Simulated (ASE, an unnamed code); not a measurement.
# BN(111) slab, H on both faces (250 atoms): support functions against a reference

Wanted: errors and times of a linear-scaling basis for BN(111) slab, H on both faces (250 atoms). A setting counts as converged where the r.m.s. difference of forces stays under 1 % of the r.m.s. force.

Main program and level: unnamed code; Kohn-Sham DFT, PBEsol, PAW (set soft_2), plane waves.

## 1. Set-up

The cell holds 250 atoms: 100 B, 100 N and 50 H. Cell: a = 12.784 Å, b = 12.784 Å, c = 20.995 Å, α = 90.0°, β = 90.0°, γ = 60.0°. It derives from BN (zinc-blende). Zinc-blende BN (a = 3.616 Å), (111) slab of 8 atomic planes, 5 x 5 surface cells, H on the broken bonds of both faces, 12 Å of vacuum; displaced by a Gaussian of 0.02 Å. Regions: slab, 200 atoms (100 B and 100 N); hydrogen, 50 atoms (50 H). Vacuum lies along c.

What the set-up can't give: Beside vacuum, support functions can miss their usual error bounds without a warning. Sampling is at Γ alone, for a cell whose shortest periodic width is 11 Å.

## 2. Plane-wave single point

This run is the reference for what follows, at a cutoff of 420 eV.

Contents of input.yaml:

```yaml
crystal:
  lattice:
    - [12.78449, 0.0, 0.0]
    - [6.39225, 11.07169, 0.0]
    - [0.0, 0.0, 20.99502]
  atoms:
    - { symbol: B, position: [0.1295, 0.13885, 0.3602] }
    - { symbol: "N", position: [0.00049, 0.99988, 0.33518] }
    - { symbol: B, position: [0.06795, 0.0644, 0.45971] }
    - { symbol: "N", position: [0.13342, 0.13304, 0.43407] }
    - { symbol: B, position: [0.00216, 0.99834, 0.555] }
    - { symbol: "N", position: [0.06922, 0.06489, 0.53321] }
    - { symbol: B, position: [0.13411, 0.13174, 0.65834] }
    - { symbol: "N", position: [0.99832, 0.00252, 0.63487] }
    - { symbol: B, position: [0.13483, 0.33376, 0.35925] }
    - { symbol: "N", position: [0.00126, 0.19914, 0.33515] }
    - { symbol: B, position: [0.06411, 0.26793, 0.45741] }
    - { symbol: "N", position: [0.13317, 0.33404, 0.43424] }
    - { symbol: B, position: [0.99809, 0.19851, 0.55832] }
    - { symbol: "N", position: [0.06722, 0.26866, 0.53394] }
    - { symbol: B, position: [0.13356, 0.33459, 0.65896] }
    - { symbol: "N", position: [0.99917, 0.19968, 0.63268] }
    - { symbol: B, position: [0.13799, 0.53402, 0.36092] }
    - { symbol: "N", position: [0.99962, 0.40424, 0.33383] }
    - { symbol: B, position: [0.06638, 0.46497, 0.45996] }
    - { symbol: "N", position: [0.13609, 0.53145, 0.43661] }
    - { symbol: B, position: [0.99867, 0.40202, 0.55809] }
    - { symbol: "N", position: [0.06672, 0.46682, 0.53443] }
    - { symbol: B, position: [0.13098, 0.5343, 0.65704] }
    - { symbol: "N", position: [0.99969, 0.39963, 0.63064] }
    - { symbol: B, position: [0.13303, 0.73429, 0.35956] }
    - { symbol: "N", position: [0.0025, 0.59832, 0.3337] }
    - { symbol: B, position: [0.06427, 0.6681, 0.45939] }
    - { symbol: "N", position: [0.13569, 0.73328, 0.43479] }
    - { symbol: B, position: [0.9968, 0.60123, 0.55752] }
    - { symbol: "N", position: [0.06792, 0.66632, 0.5331] }
    - { symbol: B, position: [0.13133, 0.73469, 0.65737] }
    - { symbol: "N", position: [0.99876, 0.59902, 0.63233] }
    [... 212 atom lines left out ...]
    - { symbol: H, position: [0.79797, 0.3991, 0.28449] }
    - { symbol: H, position: [0.93163, 0.5329, 0.71525] }
    - { symbol: H, position: [0.80204, 0.59872, 0.28645] }
    - { symbol: H, position: [0.93344, 0.73218, 0.71554] }
    - { symbol: H, position: [0.79994, 0.79741, 0.28402] }
    - { symbol: H, position: [0.93491, 0.93161, 0.71283] }
kpoints:
  mp_grid: { grid: [1, 1, 1] }
hamiltonian:
  xc: pbesol
scf:
  occupations: { method: fermi_dirac, width: 0.025 }
output:
  forces: true
  populations: true
  dos:
    method: { smearing: { sigma: 0.15 } }
    de: 0.1
    projected:
      site_lists:
        B: [B]
        H: [H]
        "N": ["N"]
        hydrogen: [200, 201, 202, 203, 204, 205, 206, 207, 208, 209, 210, 211, 212, 213, 214, 215, 216, 217, 218, 219, 220, 221, 222, 223, 224, 225, 226, 227, 228, 229, 230, 231, 232, 233, 234, 235, 236, 237, 238, 239, 240, 241, 242, 243, 244, 245, 246, 247, 248, 249]
  eigenvalues: true
  write_density: true
  write_potential: true
  volumetric_format: npy
```

Run with:

```
> dft run input.yaml --threads 8 --pin off --max-ram 15872MiB --backend cpu --events-out ev --progress --plain --runs-dir out
```

Numbers of over 12 decimals in the logs are rounded to 6 here.

What it wrote:

```text
Engine: dft, aarch64-unknown-linux-gnu
Pseudopotentials: kind: paw
Pseudopotential: B, paw, valence charge 3, recommended cutoff 420 eV (normal), B.paw
Pseudopotential: N, paw, valence charge 5, recommended cutoff 420 eV (normal), N.paw
Pseudopotential: H, paw, valence charge 1, recommended cutoff 420 eV (normal), H.paw
[... 3 lines on functional and potentials left out ...]
Crystal: 250 atoms, lattice volume = 2971.759 Å³
Basis set: ecut = 420 eV, 58079 PW (Γ), exchange–correlation on 180×180×288 points (8 copies of the dense FFT grid, shifted against one another)
Bands: 675, of which v1, the nominal top of the filled ones, is band 425 counted from 1 (424 counted from 0)
Symmetry: 1 space group operations
Space group: P1 (ITA 1), of the structure as read, at distance tolerance 1.4e-4 Å
k-points: 1
[... 9 lines on functional and potentials left out ...]
Initial density: superposition of atomic densities (neutral atoms: chi_scale 0, normalization atom), corrected by the library's trained network
Initial wavefunctions: pseudopotential atomic-orbital guess
Functional: x = pbesol(κ = 0.804, μ = 0.123457), c = pbesol(β = 0.046)
SCF iter   1: F=—  HF=-54142.226170 eV  |F-HF|=—  |Δ(HF+E_count)|=         —  Δρ=9.71e-3  dr2=5.62e1  ethr=1.77e-3  ⟨swp⟩=8.0  Hψ=3641  notcnv=0  defer=183
preconditioner: auto → Resta (q_TF=auto, 2.215 Å⁻¹)  ε∞=2.5  [insulator: Δε(μ)=1.927 eV  Ē_g=16.448 eV  σ=0.025 eV  W_gap=1.00  n_scr=548 (ndim 8)  ℏωp=19.9 eV  f_vac=0.481  D(μ)=0.00/eV (n_scr^D=0)  ε∞_Penn≈2.5  vacuum switching on, ρ_ref=2.0e-2 e/Å³]
SCF iter   2: F=—  HF=-54141.784271 eV  |F-HF|=—  |Δ(HF+E_count)|=   4.42e-1  Δρ=2.59e-2  dr2=3.73e2  ethr=1.77e-3  ⟨swp⟩=2.0  Hψ=991  notcnv=0  defer=245  recentre
preconditioner: auto → LDOS  [metal: Δε(μ)=0.023 eV  Ē_g=15.940 eV  σ=0.025 eV  W_gap=0.23  n_scr=548 (ndim 8)  ℏωp=19.9 eV  f_vac=0.483  D(μ)=92.35/eV (n_scr^D=686)  β→1.0]
SCF iter   3: F=—  HF=-54138.642408 eV  |F-HF|=—  |Δ(HF+E_count)|=    3.14e0  Δρ=6.88e-3  dr2=4.35e1  ethr=1.77e-3  ⟨swp⟩=2.0  Hψ=960  notcnv=0  defer=230
SCF iter   4: F=—  HF=-54134.612531 eV  |F-HF|=—  |Δ(HF+E_count)|=    4.03e0  Δρ=6.37e-3  dr2=3.09e1  ethr=1.77e-3  ⟨swp⟩=1.0  Hψ=777  notcnv=0  defer=230
SCF iter   5: F=—  HF=-54130.964865 eV  |F-HF|=—  |Δ(HF+E_count)|=    3.65e0  Δρ=4.54e-3  dr2=1.54e0  ethr=1.77e-3  ⟨swp⟩=2.0  Hψ=628  notcnv=0  defer=230
SCF iter   6: F=—  HF=-54132.627956 eV  |F-HF|=—  |Δ(HF+E_count)|=    1.66e0  Δρ=1.97e-2  dr2=2.32e2  ethr=1.82e-4  ⟨swp⟩=4.0  Hψ=840  notcnv=0  defer=231  recentre
SCF iter   7: F=—  HF=-54133.633369 eV  |F-HF|=—  |Δ(HF+E_count)|=    1.01e0  Δρ=2.44e-2  dr2=3.29e2  ethr=1.82e-4  ⟨swp⟩=2.0  Hψ=451  notcnv=0  defer=231
SCF iter   8: F=—  HF=-54130.783207 eV  |F-HF|=—  |Δ(HF+E_count)|=    2.85e0  Δρ=4.62e-3  dr2=9.09e0  ethr=1.82e-4  ⟨swp⟩=4.0  Hψ=892  notcnv=0  defer=231
SCF iter   9: F=—  HF=-54130.697460 eV  |F-HF|=—  |Δ(HF+E_count)|=   8.57e-2  Δρ=2.94e-3  dr2=8.58e-1  ethr=1.82e-4  ⟨swp⟩=3.0  Hψ=824  notcnv=0  defer=231
SCF iter  10: F=—  HF=-54130.674436 eV  |F-HF|=—  |Δ(HF+E_count)|=   2.30e-2  Δρ=1.86e-3  dr2=6.78e-1  ethr=1.01e-4  ⟨swp⟩=3.0  Hψ=491  notcnv=0  defer=231
[...]
SCF iter  18: F=—  HF=-54130.626167 eV  |F-HF|=—  |Δ(HF+E_count)|=   2.07e-4  Δρ=1.18e-4  dr2=2.03e-3  ethr=2.71e-7  ⟨swp⟩=3.0  Hψ=838  notcnv=0  defer=231
SCF iter  19: F=—  HF=-54130.626072 eV  |F-HF|=—  |Δ(HF+E_count)|=   9.53e-5  Δρ=7.83e-5  dr2=4.20e-4  ethr=2.39e-7  ⟨swp⟩=2.0  Hψ=806  notcnv=0  defer=231
SCF iter  20: F=—  HF=-54130.626038 eV  |F-HF|=—  |Δ(HF+E_count)|=   3.40e-5  Δρ=3.33e-5  dr2=9.71e-5  ethr=4.94e-8  ⟨swp⟩=2.0  Hψ=843  notcnv=0  defer=231
SCF iter  21: F=—  HF=-54130.624625 eV  |F-HF|=—  |Δ(HF+E_count)|=   1.41e-3  Δρ=2.31e-5  dr2=3.45e-5  ethr=1.14e-8  ⟨swp⟩=2.0  Hψ=841  notcnv=0  defer=231
SCF iter  22: F=—  HF=-54130.624625 eV  |F-HF|=—  |Δ(HF+E_count)|=   4.51e-8  Δρ=1.20e-5  dr2=1.28e-5  ethr=4.06e-9  ⟨swp⟩=2.0  Hψ=826  notcnv=0  defer=231
SCF iter  23: F=—  HF=-54130.624625 eV  |F-HF|=—  |Δ(HF+E_count)|=   1.47e-7  Δρ=6.78e-6  dr2=3.46e-6  ethr=1.50e-9  ⟨swp⟩=2.0  Hψ=821  notcnv=0  defer=231
SCF iter  24: F=—  HF=-54130.624625 eV  |F-HF|=—  |Δ(HF+E_count)|=   1.35e-7  Δρ=4.42e-6  dr2=1.46e-6  ethr=4.07e-10  ⟨swp⟩=2.0  Hψ=863  notcnv=0  defer=231
SCF iter  25: F=—  HF=-54130.624625 eV  |F-HF|=—  |Δ(HF+E_count)|=   2.92e-8  Δρ=2.59e-6  dr2=4.82e-7  ethr=1.72e-10  ⟨swp⟩=2.0  Hψ=652  notcnv=0  defer=231
SCF iter  26: F=—  HF=-54130.624625 eV  |F-HF|=—  |Δ(HF+E_count)|=   2.44e-8  Δρ=1.75e-6  dr2=2.09e-7  ethr=5.67e-11  ⟨swp⟩=2.0  Hψ=833  notcnv=0  defer=231
SCF iter  27: F=-54130.624625 eV  HF=-54130.624625 eV  |F-HF|=5.86e-8  |Δ(HF+E_count)|=   3.41e-8  Δρ=1.06e-6  dr2=7.95e-8  ethr=1.18e-11  ⟨swp⟩=38.0  Hψ=9573  notcnv=0
SCF 1 converged in 27 iterations: F = -54130.624625 eV  dr2 = 7.95e-8
  greatest PAW one-centre occupation: 0.795 electrons in one spin orbital (limit 2), on the N atom at site 65 (counted from 0), in its partial waves of l = 0
WARN: The output density's exchange-correlation potential varies sharply where the density is thin. Do not read a vacuum level from v_tot or v_xc, or from such a field of the output density. On a cell that repeats whose density bears no net charge and no dipole along the vacuum's axis use v_es (v_loc + v_h of the components); [...]
SCF converged after 27 iterations
Free energy (F): -54130.624625 eV
Harris-Foulkes:  -54130.624625 eV  (|F-HF|=5.86e-8)
Internal energy: -54130.543666 eV  (E = F + TS)
E sigma→0 (E₀):  -54130.584146 eV
Entropy (-TS):   -0.080959 eV (-0.324 meV/atom)
Fermi energy:    2.620570 eV
--- Per-component energies (eV) ---
  E_band       = -5818.569197
  E_kinetic    = 19158.331308
  E_local      = -560344.887809  (includes V_loc(G=0)·N_el)
  E_nonlocal   = 5775.637754
  E_hartree    = 271995.249591
  E_xc         = -9682.276418
  E_vxc        = -12106.605083  (∫ρ·V_xc dr)
  E_paw        = -19883.104604  (= ΣΔE_a)
  E_vpaw       = -2291.511666  (= ΣTr[D̂ρ^β])
  E_aug_tail   = -0.054960  (compensation charges beyond the density's cutoff)
  E_ewald      = 238846.280497
  E_core_change = 4.280976  (= ΣΔE_core)
  E_smearing   = -0.080959  (= −TS)
  E_closure    = 0.000000  (closes the sum)
  Σ components = -54130.624625   (vs F -54130.624625, Δ=0.00e0)
--- Forces (eV/Å), atoms counted from 1 ---
  atom   1  B      0.55436837    -1.66116738     0.47257330
  atom   2  N     -0.02653378     0.12062036     0.80809243
  atom   3  B      0.19603965     0.94357445     0.57570391
  atom   4  N      0.01923069     0.26916962    -1.53084247
  atom   5  B     -0.66910555     0.44530648     3.36115766
  atom   6  N     -1.35048804     0.59982636    -1.90438778
  atom   7  B     -0.02708975     0.44019712    -0.60362972
  atom   8  N      0.24595891    -0.73454795    -3.22102172
  atom   9  B     -0.05153420     0.59834103     0.56200179
  atom  10  N     -0.59027999     0.89501248    -0.91947478
  atom  11  B      1.10225491    -0.67096881     2.83727098
  atom  12  N     -0.17041200    -0.28754444    -2.12417250
  atom  13  B      1.49009704     0.57450010     1.69695298
  atom  14  N     -0.94722349    -0.65887081    -2.33261800
[...]
atom 249  H     -0.12937388    -0.01877006     0.50404950
  atom 250  H     -0.08367206    -0.03784837     1.42261987
  max |Σ_I F_I| component: 3.01e-4 eV/Å
--- Band table (eV) ---
  k-point 0: bands = ["-21.0220", "-20.3215", "-20.2827", "-20.2394", [... 659 levels ...], "11.8776", "11.9075", "11.9124", "11.9364", "11.9461", "11.9665", "11.9896", "12.0039", "12.0256", "12.0357", "12.0669", "12.0708"]
--- Löwdin populations: 250 sites ---
  site symbol       q [e]
     0      B      2.6781
     1      N      5.3646
     2      B      2.7032
[...]
249      H      0.9217
  spilling = 0.005831 (of n_electrons = 850.000000)
```

Run time: 1.9 min. Hardware: 8 threads of Arm Neoverse V1, shared host; peak memory 4.9 GiB.

Reading the cycles: dr2 is the Hartree energy of the density residual (eV), the measure of convergence; HF is the Harris–Foulkes estimate of the energy, which meets the free energy F at convergence.

The program notes that the exchange-correlation potential is rough where the density is thin.

Read from the output:

| Property | Result |
| --- | --- |
| free energy | -54130.6246 eV |
| free energy per atom | -216.5225 eV/atom |
| SCF cycles | 27 |
| r.m.s. force component | 1.058 eV/Å |
| longest force | 4.099 eV/Å |
| Fermi energy | 2.621 eV |
| levels partly filled by over 2 per cent | 4 |
| spilling of the projection | 0.005831 |

Length of the force by element:

```tsv
element	coordination	atoms	mean length of the force (eV/Å)	spread	least	most
B	all	100	1.65	0.729	0.387	3.46
H	all	50	0.863	0.706	0.107	3.21
N	all	100	1.98	0.786	0.278	4.10
```

Löwdin charges by element (they lack the spilled electrons, 0.020 e an atom on average):

```tsv
element	coordination	atoms	mean charge (e)	spread	least	most
B	all	100	0.246	0.0944	0.0747	0.325
H	all	50	0.167	0.099	0.0615	0.286
N	all	100	-0.280	0.0521	-0.385	-0.216
```

By region:

```tsv
region	atoms	mean length of the force (eV/Å)
slab	200	1.81
hydrogen	50	0.863
```

States in the cell by windows of 1 eV, zero at the Fermi level; the larger projections on atomic orbitals stand beside the total:

```tsv
from (eV)	to (eV)	total	N p	B p	H s	hydrogen	B s	N s
-10	-9	42.9	26.9	6.8	1.5	1.5	5.3	2.2
-9	-8	76.4	49.0	19.3	1.1	1.1	4.7	2.0
-8	-7	53.3	34.0	10.7	1.6	1.6	5.1	1.7
-7	-6	77.8	51.8	18.6	1.0	1.0	4.0	2.1
-6	-5	50.5	33.3	12.6	0.9	0.9	2.8	0.8
-5	-4	66.6	44.2	16.1	1.8	1.8	2.6	1.6
-4	-3	49.4	32.9	13.2	1.2	1.2	1.5	0.4
-3	-2	34.0	24.3	7.3	0.6	0.6	1.0	0.7
-2	-1	8.0	6.2	1.8	0.1	0.1	0.0	0.0
-1	0	59.3	17.1	20.2	17.7	17.7	2.2	0.7
0	1	16.8	4.3	2.0	5.4	5.4	0.2	1.1
1	2	13.5	1.0	2.3	3.8	3.8	0.1	2.0
2	3	12.9	0.8	3.9	2.1	2.1	0.2	2.5
3	4	29.4	3.3	8.3	3.1	3.1	0.8	3.0
4	5	47.3	5.0	15.4	4.8	4.8	1.6	5.4
```

Between -24 and -10 eV lie 329 more states.

The levels nearest the highest filled one (over half full), pooled over k-points and spins:

```tsv
level less the highest filled one (eV)	occupation
-0.146	2.00
-0.118	2.00
-0.106	1.99
-0.0684	1.96
-0.0523	1.93
0	1.54
0.0573	0.507
0.127	0.041
0.137	0.028
0.174	0.006
0.211	0.001
0.221	0.001
```

Planar average of the electrostatic potential energy along the normal, with the Fermi level as zero, after a running mean with a triangular window 4 Å wide at its base:

```tsv
height (Å)	potential energy (eV)
0.0	4.80
0.6	4.43
1.2	4.07
1.7	3.70
2.3	3.31
2.9	2.88
3.6	2.18
4.2	1.28
4.8	-0.12
5.4	-2.65
6.0	-6.34
6.6	-9.84
7.1	-12.29
7.7	-12.98
8.3	-12.64
8.9	-12.19
9.5	-11.69
10.1	-11.15
10.8	-10.49
11.4	-9.97
12.0	-9.43
12.5	-8.83
13.1	-8.08
13.7	-6.35
14.3	-3.05
14.9	0.87
15.5	4.46
16.0	6.43
16.6	7.01
17.2	7.05
17.9	6.69
18.5	6.33
19.1	5.97
19.7	5.61
20.3	5.25
20.8	4.89
```

Valence density in the ca plane at fractional y = 0.000, with atoms of N and B and H within 0.2 Å of it. It is the smooth field of the valence electrons, not physical close to the nuclei.

Ten even steps from '0' (0.0 e/Å³) to '9' (3.8 e/Å³), each cell a mean:
```
0000000000012465200000000111112465200000000000
0000000000000111100122100122100111100000000000
0000000000000011100122100122100111100000000000
0000000000011354200011000112112464100000000000
0000000000034798300000000011124797200000000000
0000000000012354100011000011111354100000000000
0000000000000011100133100121100011100000000000
0000000000000122100122100111100121100000000000
0000000000012475200000000011113575100000000000
0000000000034797200000000011124896100000000000
0000000000001243100011000111111343100000000000
0000000000000011100122100121100011100000000000
0000000000000122100111100122100122100000000000
0000000000023686200000000011123687200000000000
0000000000034797200000000011123686200000000000
0000000000001232100111100122100122100000000000
0000000000000011101233111122100011100000000000
0000000000001232100111100122111232100000000000
0000000000024796200000000011123796100000000000
0000000000023686200000000011123685100000000000
0000000000000122100122100122100122100000000000
0000000000000011101133111122100011100000000000
0000000000001344100011000112111344100000000000
0000000000035797200000000011123797200000000000
```
Columns run along c (16.0 Å, from fractional 0.11 to 0.88 of the cell), rows up along a (12.8 Å). Atoms in or near the plane, at fractional coordinates: N at (0.34, 0.00), B at (0.56, 0.00), N at (0.63, 0.00), N at (0.33, 0.20), B at (0.56, 0.20), N at (0.63, 0.20), N at (0.33, 0.40), B at (0.56, 0.40), N at (0.63, 0.40), N at (0.33, 0.60), B at (0.56, 0.60), N at (0.63, 0.60), N at (0.34, 0.80), B at (0.56, 0.80) and more.

Electrostatic potential energy in the ca plane at fractional y = 0.000, with atoms of N and B and H within 0.2 Å of it. With pseudopotentials it is smooth inside the atoms' cores, unlike the true potential.

Ten even steps from '0' (-53 eV) to '9' (10 eV), each cell a mean:
```
8876642378888888885237852489999999999999999999
8888887777887778887788988789999999999999999999
8888887677877678887788988788999999999999999999
8886753478888888886337853589999999999999999999
8861300058888888883004600079999999999999999999
8886753478888888886447854589999999999999999999
8888887778876678887888988778999999999999999999
8888877678887778888788987789999999999999999999
8875632378888888886326732489999999999999999999
8861310068888888884003610289999999999999999999
8887764578888888887547865789999999999999999999
8888887777887778887888998778999999999999999999
8888877778887778887778987789999999999999999999
8874520278888888884115720279999999999999999999
8862410168888888884005720279999999999999999999
8888865678887778887678887789999999999999999999
8888887667876667887889998778999999999999999999
8888875678888778887668876789999999999999999999
8862410168888888884005610289999999999999999999
8874520268888888885115721389999999999999999999
8888876677887778887778887789999999999999999999
8888887667876667887888998778999999999999999999
8887764578888888886457864689999999999999999999
8861300058888888872005710079999999999999999999
```
Columns run along c (16.0 Å, from fractional 0.24 to 1.00 of the cell; values clipped at the 3rd and 97th percentile), rows up along a (12.8 Å). Atoms in or near the plane, at fractional coordinates: N at (0.34, 0.00), B at (0.56, 0.00), N at (0.63, 0.00), N at (0.33, 0.20), B at (0.56, 0.20), N at (0.63, 0.20), N at (0.33, 0.40), B at (0.56, 0.40), N at (0.63, 0.40), N at (0.33, 0.60), B at (0.56, 0.60), N at (0.63, 0.60), N at (0.34, 0.80), B at (0.56, 0.80) and more.

Mean Löwdin charges: B +0.25, H +0.17, N -0.28 e (they miss 0.58 % of the electrons, so they add up to more than the cell's charge). Charges this small depend on the projection, at times even in sign. The potential slopes across the vacuum by 0.62 eV/Å: the slab bears a dipole, and with periodic images along the normal there is no flat vacuum level to read.

(Continued in part 2 of 2.)

[Logs are printed without paths, hosts, clocks, repeated set-up lines and the standing remarks that a program may print on its own settings, such as how far it seeks lower states.]

[Hosts, paths, dates, database ids (printed as entryN), source tags and the programs' standing remarks are cut or masked in the printed files.]
